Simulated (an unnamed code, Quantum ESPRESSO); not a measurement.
# 1T-ZrS2, 3 layers, AA stacking: the dipole at a withheld member of a series

How the rows were computed: Quantum ESPRESSO 7.5, PBE, GBRV ultrasoft. Cell and atoms are relaxed without a field with a D3(BJ) correction and then held. Sawtooth field with dipole correction, 17 Å of vacuum in the starting cell, Fermi-Dirac smearing of 0.002 Ry; bands along a path at each field. The series steps the field along the normal.

```
field along the normal  dipole (e Å)
                 0 V/Å        −0.000
              0.05 V/Å         0.046
               0.1 V/Å         0.091
               0.2 V/Å         0.183
               0.3 V/Å         0.275
```

**Question.** What is the dipole at 0.4 V/Å?

By hand: The rows at 0.2 V/Å and 0.3 V/Å give a slope of (0.275 − (0.183))/(0.3 − (0.2)) = 0.92, so a straight line gives 0.367 e Å. A parabola through these and the row at 0.1 V/Å gives 0.367 e Å.

**The withheld run.** 0.366 e Å. The line misses by +0.001 and the parabola by +0.001 e Å. Both misses are under 5 % of the step from the nearer row.

**Limits.** Ions are held; semilocal gaps are too small; in strong fields empty levels can belong to the vacuum; one stacking. Members without a usable value, or on the other side of zero field or charge, are not listed.

Wall times in the study that this comes from, which may hold more runs than are used here (PBE, ZrS2, 9 atoms), all on 4 MPI ranks of Arm Neoverse V1, shared host:

| program | run | k-mesh | cutoff | runs | wall time |
| --- | --- | --- | --- | --- | --- |
| Quantum ESPRESSO's pw.x | SCF | 12×12×1 | 40 Ry | 11 | 6 to 15 min each |
| Quantum ESPRESSO's pp.x | post-processing | – | – | 11 | 1.2 s each |
| Quantum ESPRESSO's pw.x | bands at fixed density | – | 40 Ry | 11 | 95 s to 1.7 min each |

Each time is that of one step. Some steps read the files of earlier runs, which need not all be listed here.

[Logs are printed without paths, hosts, clocks, repeated set-up lines and the standing remarks that a program may print on its own settings, such as how far it seeks lower states.]
